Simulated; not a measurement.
## Pd(100) / 5 layers LiF / Pd(100) under bias

How does Pd(100) / 5 layers LiF / Pd(100) conduct as the bias rises, and where does the voltage fall?

Main program and level: unnamed code; plane-wave DFT, PBE+D3(BJ), PAW files; relaxation of a short slab with its lowest layers held; PAW set soft_1, in the first sound run; inputs show where later runs differ.

## Step 1: Set-up

The cell holds 18 atoms: 8 Pd, 5 F and 5 Li. Cell: a = 2.751 Å, b = 2.751 Å, c = 40.803 Å, α = 90.0°, β = 90.0°, γ = 90.0°. It derives from LiF and Pd. Vacuum lies along c.

## Step 2: Relaxing the junction's middle

The distances at the junction aren't known in advance. A short slab of four layers a side finds them cheaply; its lowest layers are held. D3(BJ) dispersion is added in case the barrier binds weakly; it also acts between the metal's atoms, where it tends to overbind.

Contents of input.yaml:

```yaml
crystal:
  lattice:
    - [2.7505039575, 0.0, 0.0]
    - [0.0, 2.7505039575, 0.0]
    - [0.0, 0.0, 40.8033379917]
  atoms:
    - { symbol: Pd, position: [0.5, 0.5, 0.1470467931] }
    - { symbol: Pd, position: [0.0, 0.0, 0.1947120111] }
    - { symbol: Pd, position: [0.5, 0.5, 0.2423772291] }
    - { symbol: Pd, position: [0.0, 0.0, 0.2900424471] }
    - { symbol: F, position: [0.0, 0.0, 0.3611150637] }
    - { symbol: Li, position: [0.5, 0.5, 0.3611150637] }
    - { symbol: F, position: [0.5, 0.5, 0.4121766827] }
    - { symbol: Li, position: [0.0, 0.0, 0.4121766827] }
    - { symbol: F, position: [0.0, 0.0, 0.4632383017] }
    - { symbol: Li, position: [0.5, 0.5, 0.4632383017] }
    - { symbol: F, position: [0.5, 0.5, 0.5142999207] }
    - { symbol: Li, position: [0.0, 0.0, 0.5142999207] }
    - { symbol: F, position: [0.0, 0.0, 0.5653615397] }
    - { symbol: Li, position: [0.5, 0.5, 0.5653615397] }
    - { symbol: Pd, position: [0.0, 0.0, 0.6364341564] }
    - { symbol: Pd, position: [0.5, 0.5, 0.6840993744] }
    - { symbol: Pd, position: [0.0, 0.0, 0.7317645923] }
    - { symbol: Pd, position: [0.5, 0.5, 0.7794298103] }
kpoints:
  mp_grid: { grid: [9, 9, 1] }
hamiltonian:
  xc: pbe
  dispersion: d3bj
  pseudopotentials: { kind: paw, paw: { folder: soft_1 } }
scf:
  occupations: { method: fermi_dirac, width: 0.1 }
relax:
  f_tol: 0.03
  max_steps: 80
  constraints: [{ sites: [0, 1] }]
output:
  write_potential: true
  write_density: true
  volumetric_format: npy
```

Run with:

```console
dft run input.yaml --threads 4 --pin off --max-ram 15360MiB --backend cpu --events-out ev --progress --plain --runs-dir out
```

Numbers of over 12 decimals in the logs are rounded to 6 here.

Log:

```text
Warning: crystal.symmetry: narrowed to the stabiliser of the relax constraints — unitary ops 16 → 8; lowered at sites 0, 1, 16, 17 (the operations that carried what is held of a site onto what its image site leaves free; the constrained walk keeps no symmetry that its constraints do not admit)
Engine: dft, aarch64-unknown-linux-gnu
Pseudopotentials: kind: paw
Pseudopotential: Pd, paw, valence charge 18, recommended cutoff 420 eV (normal), soft_1/Pd.paw
Pseudopotential: F, paw, valence charge 7, recommended cutoff 420 eV (normal), soft_1/F.paw
Pseudopotential: Li, paw, valence charge 3, recommended cutoff 420 eV (normal), soft_1/Li.paw
Functional definition: PBE
  parameter kappa = 0.804
  parameter beta = 0.066725
  exchange = pbe_x(kappa = kappa, mu = beta*pi^2/3)
  correlation = pbe_c(beta = beta)
Crystal: 18 atoms, lattice volume = 308.688 Å³
Basis set: ecut = 420 eV, 6157 PW (Γ), exchange–correlation on 40×40×576 points (8 copies of the dense FFT grid, shifted against one another)
Bands: 117, of which v1, the nominal top of the filled ones, is band 97 counted from 1 (96 counted from 0)
Symmetry: 8 space group operations
k-points: 15 of 81
Non-local potential: Pd, projectors of the file, l = 0: 2, l = 1: 2, l = 2: 2, l = 3: 1
Non-local potential: F, projectors of the file, l = 0: 2, l = 1: 2, l = 2: 1
Non-local potential: Li, projectors of the file, l = 0: 3, l = 1: 2, l = 2: 1
PAW form: soft (Blöchl's): semilocal exchange-correlation on the pseudo side does not see the compensation charge
PAW one-centre angular grid: Pd, 590 points (default); XC on 64 Gauss nodes
PAW one-centre angular grid: F, 110 points (default); XC on 64 Gauss nodes
PAW one-centre angular grid: Li, 110 points (default); XC on 96 Gauss nodes
Initial density: superposition of atomic densities (neutral atoms: chi_scale 0, normalization atom)
Initial wavefunctions: pseudopotential atomic-orbital guess
Functional: x = pbe(κ = 0.804, μ = 0.219515), c = pbe(β = 0.066725)
SCF iter   1: F=—  HF=-60885.532185 eV  |F-HF|=—  |Δ(HF+E_count)|=         —  Δρ=1.64e-1  dr2=8.33e2  ethr=3.10e-3  ⟨swp⟩=9.5  Hψ=7929  notcnv=0  defer=14
preconditioner: auto → LDOS  [metal: Δε(μ)=0.025 eV  Ē_g=8.368 eV  σ=0.100 eV  W_gap=0.06  n_scr=84 (ndim 8)  ℏωp=22.2 eV  f_vac=0.300  D(μ)=15.40/eV (n_scr^D=138)  β→1.0]
SCF iter   2: F=—  HF=-60878.940614 eV  |F-HF|=—  |Δ(HF+E_count)|=    6.59e0  Δρ=1.22e-1  dr2=4.54e1  ethr=3.10e-3  ⟨swp⟩=3.7  Hψ=4650  notcnv=0  defer=46
SCF iter   3: F=—  HF=-60868.138211 eV  |F-HF|=—  |Δ(HF+E_count)|=    1.08e1  Δρ=2.28e-2  dr2=5.31e0  ethr=3.10e-3  ⟨swp⟩=3.1  Hψ=4366  notcnv=0  defer=107
SCF iter   4: F=—  HF=-60867.714037 eV  |F-HF|=—  |Δ(HF+E_count)|=   4.24e-1  Δρ=7.84e-3  dr2=2.82e0  ethr=2.73e-3  ⟨swp⟩=2.5  Hψ=2815  notcnv=0  defer=93
SCF iter   5: F=—  HF=-60867.529292 eV  |F-HF|=—  |Δ(HF+E_count)|=   1.85e-1  Δρ=4.47e-3  dr2=1.45e0  ethr=1.45e-3  ⟨swp⟩=2.3  Hψ=2162  notcnv=0  defer=121
SCF iter   6: F=—  HF=-60867.255053 eV  |F-HF|=—  |Δ(HF+E_count)|=   2.74e-1  Δρ=3.78e-3  dr2=3.24e-1  ethr=7.45e-4  ⟨swp⟩=3.4  Hψ=2980  notcnv=0  defer=112
SCF iter   7: F=—  HF=-60867.205544 eV  |F-HF|=—  |Δ(HF+E_count)|=   4.95e-2  Δρ=3.71e-3  dr2=7.54e-2  ethr=1.67e-4  ⟨swp⟩=2.1  Hψ=2777  notcnv=0  defer=133
SCF iter   8: F=—  HF=-60867.185297 eV  |F-HF|=—  |Δ(HF+E_count)|=   2.02e-2  Δρ=2.19e-3  dr2=1.67e-2  ethr=3.89e-5  ⟨swp⟩=2.4  Hψ=2725  notcnv=0  defer=129
SCF iter   9: F=—  HF=-60867.186866 eV  |F-HF|=—  |Δ(HF+E_count)|=   1.57e-3  Δρ=6.35e-4  dr2=3.03e-2  ethr=8.63e-6  ⟨swp⟩=2.1  Hψ=2664  notcnv=0  defer=126
SCF iter  10: F=—  HF=-60867.182365 eV  |F-HF|=—  |Δ(HF+E_count)|=   4.50e-3  Δρ=2.28e-4  dr2=8.06e-4  ethr=8.63e-6  ⟨swp⟩=2.1  Hψ=2445  notcnv=0  defer=126
SCF iter  11: F=—  HF=-60867.182352 eV  |F-HF|=—  |Δ(HF+E_count)|=   1.35e-5  Δρ=1.27e-4  dr2=1.26e-4  ethr=4.16e-7  ⟨swp⟩=2.0  Hψ=2701  notcnv=0  defer=125
SCF iter  12: F=—  HF=-60867.182349 eV  |F-HF|=—  |Δ(HF+E_count)|=   2.66e-6  Δρ=6.12e-5  dr2=3.87e-5  ethr=6.51e-8  ⟨swp⟩=2.1  Hψ=2322  notcnv=0  defer=125
SCF iter  13: F=-60867.182336 eV  HF=-60867.182349 eV  |F-HF|=1.31e-5  |Δ(HF+E_count)|=   1.60e-7  Δρ=3.15e-5  dr2=1.43e-5  ethr=1.16e-8  ⟨swp⟩=11.6  Hψ=13908  notcnv=0
SCF 1 converged in 13 iterations: F = -60867.182336 eV  dr2 = 1.43e-5
  Residual-converged pass: ⟨swp⟩=1.0  Hψ=1815  notcnv=0  max |occ|·‖R‖ = 7.0e-9 eV (tolerance 1.0e-8 eV)  dr2=1.43e-5  dr2_onsite=1.40e-7  max |Δocc| = 2.8e-11
  greatest PAW one-centre occupation: 1.000 electrons in one spin orbital (limit 2), on the Li atom at site 11 (counted from 0), in its partial waves of l = 0
relax step   1: F+E_penalty+E_count = -60867.18233636 eV  Δ(F+E_penalty+E_count) = +0.000e0 eV  max|allowed force component| = 1.660e-1 eV/Å  Δτ_max = 0.0000 Å  (13 SCF iters, dr2 threshold 2.25e-5 eV, accepted)
Initial density: handed on by an earlier stage of this run
Initial wavefunctions: those handed on with the density
SCF iter   1: F=—  HF=-60867.392265 eV  |F-HF|=—  |Δ(HF+E_count)|=         —  Δρ=1.64e-2  dr2=9.59e0  ethr=3.10e-3  ⟨swp⟩=5.0  Hψ=4837  notcnv=0  defer=63
preconditioner: auto → LDOS  [metal: Δε(μ)=0.006 eV  Ē_g=10.500 eV  σ=0.100 eV  W_gap=0.02  n_scr=84 (ndim 8)  ℏωp=23.2 eV  f_vac=0.303  D(μ)=16.49/eV (n_scr^D=148)  β→1.0]
SCF iter   2: F=—  HF=-60867.319376 eV  |F-HF|=—  |Δ(HF+E_count)|=   7.29e-2  Δρ=8.99e-3  dr2=7.21e-1  ethr=3.10e-3  ⟨swp⟩=2.0  Hψ=2690  notcnv=0  defer=113
SCF iter   3: F=—  HF=-60867.238699 eV  |F-HF|=—  |Δ(HF+E_count)|=   8.07e-2  Δρ=5.29e-3  dr2=1.13e-1  ethr=3.72e-4  ⟨swp⟩=2.3  Hψ=2971  notcnv=0  defer=132
SCF iter   4: F=—  HF=-60867.212743 eV  |F-HF|=—  |Δ(HF+E_count)|=   2.60e-2  Δρ=8.66e-4  dr2=4.10e-3  ethr=5.80e-5  ⟨swp⟩=2.3  Hψ=2961  notcnv=0  defer=119
SCF iter   5: F=—  HF=-60867.212102 eV  |F-HF|=—  |Δ(HF+E_count)|=   6.42e-4  Δρ=4.17e-4  dr2=1.56e-3  ethr=2.11e-6  ⟨swp⟩=2.0  Hψ=2427  notcnv=0  defer=119
SCF iter   6: F=—  HF=-60867.211746 eV  |F-HF|=—  |Δ(HF+E_count)|=   3.56e-4  Δρ=2.71e-4  dr2=5.69e-4  ethr=8.02e-7  ⟨swp⟩=1.2  Hψ=1698  notcnv=0  defer=119
SCF iter   7: F=—  HF=-60867.211732 eV  |F-HF|=—  |Δ(HF+E_count)|=   1.41e-5  Δρ=1.38e-4  dr2=1.40e-4  ethr=2.93e-7  ⟨swp⟩=1.3  Hψ=1629  notcnv=0  defer=119
SCF iter   8: F=—  HF=-60867.211727 eV  |F-HF|=—  |Δ(HF+E_count)|=   4.71e-6  Δρ=4.77e-5  dr2=3.03e-5  ethr=7.24e-8  ⟨swp⟩=1.9  Hψ=1844  notcnv=0  defer=119
SCF iter   9: F=—  HF=-60867.211727 eV  |F-HF|=—  |Δ(HF+E_count)|=   2.03e-7  Δρ=1.78e-5  dr2=4.44e-6  ethr=1.56e-8  ⟨swp⟩=1.8  Hψ=1849  notcnv=0  defer=119
[...]
SCF iter  10: F=—  HF=-60867.226441 eV  |F-HF|=—  |Δ(HF+E_count)|=   8.85e-8  Δρ=1.33e-5  dr2=2.06e-6  ethr=3.09e-9  ⟨swp⟩=2.1  Hψ=1964  notcnv=0  defer=123
SCF iter  11: F=—  HF=-60867.226441 eV  |F-HF|=—  |Δ(HF+E_count)|=   4.54e-8  Δρ=4.13e-6  dr2=1.06e-7  ethr=1.06e-9  ⟨swp⟩=2.0  Hψ=2079  notcnv=0  defer=123
SCF iter  12: F=-60867.226441 eV  HF=-60867.226441 eV  |F-HF|=1.61e-8  |Δ(HF+E_count)|=   4.44e-8  Δρ=2.13e-6  dr2=3.74e-8  ethr=5.15e-11  ⟨swp⟩=9.7  Hψ=11486  notcnv=0
SCF 3 converged in 12 iterations: F = -60867.226441 eV  dr2 = 3.74e-8
relax step   3: F+E_penalty+E_count = -60867.22644144 eV  Δ(F+E_penalty+E_count) = -1.471e-2 eV  max|allowed force component| = 1.163e-1 eV/Å  Δτ_max = 0.1787 Å  (12 SCF iters, accepted)
[...]
relax step   4: F+E_penalty+E_count = -60867.24014828 eV  Δ(F+E_penalty+E_count) = -1.371e-2 eV  max|allowed force component| = 8.002e-2 eV/Å  Δτ_max = 0.1957 Å  (11 SCF iters, dr2 threshold 1.72e-6 eV, accepted)
[...]
relax step   5: F+E_penalty+E_count = -60867.24654841 eV  Δ(F+E_penalty+E_count) = -6.400e-3 eV  max|allowed force component| = 3.915e-2 eV/Å  Δτ_max = 0.1651 Å  (11 SCF iters, dr2 threshold 3.03e-6 eV, accepted)
iter 1 solved again at ethr=1.21e-4 eV; its pass at ethr=3.10e-3 eV (dr2=2.35e-1 eV) is discarded
SCF iter   1: F=—  HF=-60867.266449 eV  |F-HF|=—  |Δ(HF+E_count)|=         —  Δρ=4.29e-3  dr2=2.39e-1  ethr=1.21e-4  ⟨swp⟩=1.0  Hψ=5535  notcnv=0  defer=112
preconditioner: auto → LDOS  [metal: Δε(μ)=0.014 eV  Ē_g=10.622 eV  σ=0.100 eV  W_gap=0.04  n_scr=84 (ndim 8)  ℏωp=23.2 eV  f_vac=0.313  D(μ)=16.82/eV (n_scr^D=148)  β→1.0]
SCF iter   2: F=—  HF=-60867.260038 eV  |F-HF|=—  |Δ(HF+E_count)|=   6.41e-3  Δρ=2.89e-3  dr2=6.00e-2  ethr=1.21e-4  ⟨swp⟩=2.1  Hψ=2628  notcnv=0  defer=112
SCF iter   3: F=—  HF=-60867.249702 eV  |F-HF|=—  |Δ(HF+E_count)|=   1.03e-2  Δρ=9.51e-4  dr2=3.76e-3  ethr=3.09e-5  ⟨swp⟩=2.2  Hψ=3102  notcnv=0  defer=112
SCF iter   4: F=—  HF=-60867.248880 eV  |F-HF|=—  |Δ(HF+E_count)|=   8.22e-4  Δρ=1.96e-4  dr2=2.45e-4  ethr=1.94e-6  ⟨swp⟩=2.9  Hψ=3301  notcnv=0  defer=115
SCF iter   5: F=—  HF=-60867.248869 eV  |F-HF|=—  |Δ(HF+E_count)|=   1.10e-5  Δρ=9.03e-5  dr2=1.08e-4  ethr=1.26e-7  ⟨swp⟩=2.2  Hψ=2444  notcnv=0  defer=115
SCF iter   6: F=—  HF=-60867.248868 eV  |F-HF|=—  |Δ(HF+E_count)|=   9.58e-7  Δρ=6.32e-5  dr2=3.77e-5  ethr=5.57e-8  ⟨swp⟩=1.1  Hψ=1631  notcnv=0  defer=115
SCF iter   7: F=—  HF=-60867.248525 eV  |F-HF|=—  |Δ(HF+E_count)|=   3.44e-4  Δρ=2.89e-5  dr2=8.32e-6  ethr=1.94e-8  ⟨swp⟩=2.1  Hψ=2262  notcnv=0  defer=115
SCF iter   8: F=—  HF=-60867.248525 eV  |F-HF|=—  |Δ(HF+E_count)|=   2.02e-7  Δρ=1.21e-5  dr2=8.85e-7  ethr=4.29e-9  ⟨swp⟩=2.0  Hψ=2036  notcnv=0  defer=115
SCF iter   9: F=-60867.248525 eV  HF=-60867.248525 eV  |F-HF|=4.26e-9  |Δ(HF+E_count)|=   6.65e-8  Δρ=4.12e-6  dr2=8.38e-8  ethr=5.15e-11  ⟨swp⟩=8.6  Hψ=12641  notcnv=0
SCF 6 converged in 9 iterations: F = -60867.248525 eV  dr2 = 8.38e-8
relax step   6: F+E_penalty+E_count = -60867.24852510 eV  Δ(F+E_penalty+E_count) = -1.977e-3 eV  max|allowed force component| = 2.551e-2 eV/Å  Δτ_max = 0.0562 Å  (9 SCF iters, accepted)
NSCF: frozen V_eff on 15 k-points
the band table was solved once a step of the walk had ended and its energy, with any forces and stress, was formed, with the checks that follow a solve (9299 applications of the Hamiltonian). They found nothing against the state; the energy, forces and stress were not computed again (output.eigenvalues in the input reference)
WARN: The output density's exchange-correlation potential varies sharply where the density is thin. Do not read a vacuum level from v_tot or v_xc, or from such a field of the output density. On a cell that repeats whose density bears no net charge and no dipole along the vacuum's axis use v_es (v_loc + v_h of the components); under efield.dipole_correction with no amplitude use v_es + v_field, which holds any externa [...]
SCF converged after 9 iterations
Free energy (F): -60867.248525 eV
Harris-Foulkes:  -60867.248525 eV  (|F-HF|=4.26e-9)
Internal energy: -60866.723566 eV  (E = F + TS)
E sigma→0 (E₀):  -60866.986046 eV
Entropy (-TS):   -0.524959 eV (-29.164 meV/atom)
Fermi energy:    6.986127 eV
--- Per-component energies (eV) ---
  E_band       = -3388.122355
  E_kinetic    = 4672.851171
  E_local      = -263831.256239  (includes V_loc(G=0)·N_el)
  E_nonlocal   = 3308.020023
  E_hartree    = 129145.331072
  E_xc         = -1540.867771
  E_vxc        = -1956.409582  (∫ρ·V_xc dr)
  E_paw        = -31636.797665  (= ΣΔE_a)
  E_vpaw       = -3872.007775  (= ΣTr[D̂ρ^β])
  E_aug_tail   = 0.006891  (compensation charges beyond the density's cutoff)
  E_ewald      = 99022.073287
  E_disp       = -6.084336  (pairwise vdW)
  E_smearing   = -0.524959  (= −TS)
  E_closure    = -0.000000  (closes the sum)
  Σ components = -60867.248525   (vs F -60867.248525, Δ=0.00e0)
--- Forces (eV/Å), atoms counted from 1 ---
  atom   1  Pd    -0.00000000     0.00000000    -0.00629977
  atom   2  Pd    -0.00000000    -0.00000000    -0.00216827
  atom   3  Pd     0.00000000     0.00000000     0.00400581
  atom   4  Pd     0.00000000    -0.00000000     0.00592757
  atom   5  F     -0.00000000     0.00000000    -0.01610407
  atom   6  Li     0.00000000     0.00000000     0.02421947
  atom   7  F     -0.00000000     0.00000000    -0.00088498
  atom   8  Li     0.00000000    -0.00000000     0.00228066
  atom   9  F     -0.00000000    -0.00000000    -0.00224410
  atom  10  Li    -0.00000000     0.00000000    -0.00024333
  atom  11  F     -0.00000000    -0.00000000    -0.00540606
  atom  12  Li     0.00000000     0.00000000     0.00179542
  atom  13  F      0.00000000    -0.00000000     0.01493881
  atom  14  Li    -0.00000000     0.00000000    -0.02551157
  atom  15  Pd     0.00000000    -0.00000000     0.00051247
  atom  16  Pd    -0.00000000    -0.00000000    -0.00303669
  atom  17  Pd     0.00000000     0.00000000     0.00480059
  atom  18  Pd     0.00000000    -0.00000000     0.00339655
  max |Σ_I F_I| component: 2.15e-5 eV/Å
--- Band table (eV; the first three rows and the last of 15) ---
  k-point 0: bands = [... 93 lower, 6.3893, 6.3893, 6.8082, 6.8087, 6.9701, 6.9703, 7.0779, 7.0779, ... 16 higher]
  k-point 1: bands = [... 93 lower, 6.5981, 6.5986, 6.6229, 6.6233, 6.8698, 6.8700, 7.0048, 7.0099, ... 16 higher]
  k-point 2: bands = [... 93 lower, 6.3406, 6.3411, 6.4698, 6.4704, 6.9138, 6.9144, 7.0626, 7.0629, ... 16 higher]
  k-point 14: bands = [... 93 lower, 7.3804, 7.3811, 7.4569, 7.4570, 10.6472, 10.6472, 11.8711, 11.8712, ... 16 higher]
--- Relaxed structure (6 steps of the walk, 6 accepted, 0 SCFs on fresh bases) ---
  F+E_penalty+E_count = -60867.24852510 eV   max|allowed force component| = 2.551e-2 eV/Å
  atoms:
    - { symbol: Pd, position: [0.500000, 0.500000, 0.147047] }
    - { symbol: Pd, position: [0.0, 0.0, 0.194712] }
    - { symbol: Pd, position: [0.500000, 0.500000, 0.242389] }
    - { symbol: Pd, position: [4.282611286473948e-19, 0, 0.290191] }
    - { symbol: F, position: [-1.9381735938710974e-17, 0.0, 0.354391] }
    - { symbol: Li, position: [0.500000, 0.500000, 0.353815] }
    - { symbol: F, position: [0.500000, 0.500000, 0.404394] }
    - { symbol: Li, position: [-2.2259433234714452e-17, 0, 0.404454] }
    - { symbol: F, position: [-2.50596150727314e-17, 0.0, 0.454544] }
    - { symbol: Li, position: [0.500000, 0.500000, 0.454505] }
    - { symbol: F, position: [0.500000, 0.500000, 0.504680] }
    - { symbol: Li, position: [-2.8206594438679364e-17, 0.0, 0.504514] }
    - { symbol: F, position: [-3.095871041537823e-17, 0.0, 0.554620] }
    - { symbol: Li, position: [0.500000, 0.500000, 0.555140] }
    - { symbol: Pd, position: [-5.147894682675912e-17, 0, 0.618573] }
    - { symbol: Pd, position: [0.500000, 0.500000, 0.666381] }
    - { symbol: Pd, position: [-5.103764695695208e-17, 0, 0.714057] }
    - { symbol: Pd, position: [0.500000, 0.500000, 0.761736] }
```

Wall time 2.2 min (4 threads of Arm Neoverse V1, shared host); peak memory 1.2 GiB.

Step by step:

| step | energy less that of the first step (eV) | largest force component (eV/Å) |
| --- | --- | --- |
| 1 | 0.0000 | 0.1660 |
| 2 | -0.0294 | 0.0592 |
| 3 | -0.0441 | 0.1163 |
| 4 | -0.0578 | 0.0800 |
| 5 | -0.0642 | 0.0392 |
| 6 | -0.0662 | 0.0255 |

The atoms that moved most (Å):

| atom | dx | dy | dz | length |
| --- | --- | --- | --- | --- |
| Pd15 | 0.000 | 0.000 | -0.729 | 0.729 |
| Pd16 | 0.000 | 0.000 | -0.723 | 0.723 |
| Pd17 | 0.000 | 0.000 | -0.723 | 0.723 |
| Pd18 | 0.000 | 0.000 | -0.722 | 0.722 |
| F13 | 0.000 | 0.000 | -0.438 | 0.438 |
| Li14 | 0.000 | 0.000 | -0.417 | 0.417 |
| Li12 | 0.000 | 0.000 | -0.399 | 0.399 |
| F11 | 0.000 | 0.000 | -0.393 | 0.393 |

Numbers from this step:

```yaml
free_energy: -60867.2485 eV
energy_at_zero_smearing: -60866.9860 eV
fermi_energy: 6.986 eV
```

The largest force component on a free atom ends at 0.026 eV/Å, under the tolerance of 0.03, after 6 steps.

[end of part 1 of 2]

[Logs are printed without paths, hosts, clocks, repeated set-up lines and the standing remarks that a program may print on its own settings, such as how far it seeks lower states.]

[Hosts, paths, dates, database ids (printed as entryN), source tags and the programs' standing remarks are cut or masked in the printed files.]
